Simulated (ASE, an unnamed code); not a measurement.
# Building fluorite-type Na2S, size series (2256 atoms)

The cell is an input for a DFT calculation. Recipe: antifluorite-type Na2S (a = 6.54 Å), 2 x 2 x 47 conventional cells; every coordinate displaced by a Gaussian of 0.03 Å.

Q: How is this cell built with ASE?

build.py (ASE 3.29.0):

```python
from ase.build import bulk

u = bulk('SNa2', 'fluorite', a=6.54, cubic=True)
atoms = u.repeat([2, 2, 47])
atoms.rattle(0.03, seed=10078)
atoms.wrap()
atoms.write('structure.xyz')
print(atoms.get_chemical_formula(), len(atoms), 'atoms; cell', atoms.cell.cellpar().round(3))
```

```console
$ python build.py
Na1504S752 2256 atoms; cell [ 13.08  13.08 307.38  90.    90.    90.  ]
```

The cell holds 2256 atoms: 752 S and 1504 Na. Its edges and angles: a = 13.080 Å, b = 13.080 Å, c = 307.380 Å, α = 90.0°, β = 90.0°, γ = 90.0°. It derives from Na2S (antifluorite-type), repeated 2×2×47.

Bonds by pair of elements; cutoffs follow the first minimum of g(r), held within bounds set by covalent radii, and pairs that aren't listed don't count as bonded:

```tsv
pair A-B	cutoff (Å)	bonds	mean length (Å)	spread (Å)	shortest (Å)	B about A	A about B
Na-S	3.33	6016	2.83	0.043	2.68	4	8
```

How many atoms have how many bonded neighbours:

```tsv
element	mean	4	8
Na	4	1504	0
S	8	0	752
```

What the underlying runs cost (Na2S, 2256 atoms), on shared hosts:

| program | run | level | k-mesh | cutoff | hardware | wall time |
| --- | --- | --- | --- | --- | --- | --- |
| ASE | building the cell | – | – | – | 1 thread of Intel Xeon at 2.80GHz (Skylake/Cascade Lake) | 0.91 s |
| unnamed code | SCF and DOS | PBE, medium-accuracy support functions | 1×1×1 | 420 eV | 1 × NVIDIA GB200 with 32 threads of Arm Neoverse V2 | 87 s |

[Logs are printed without paths, hosts, clocks, repeated set-up lines and the standing remarks that a program may print on its own settings, such as how far it seeks lower states.]

[Hosts, paths, dates, database ids (printed as entryN), source tags and the programs' standing remarks are cut or masked in the printed files.]
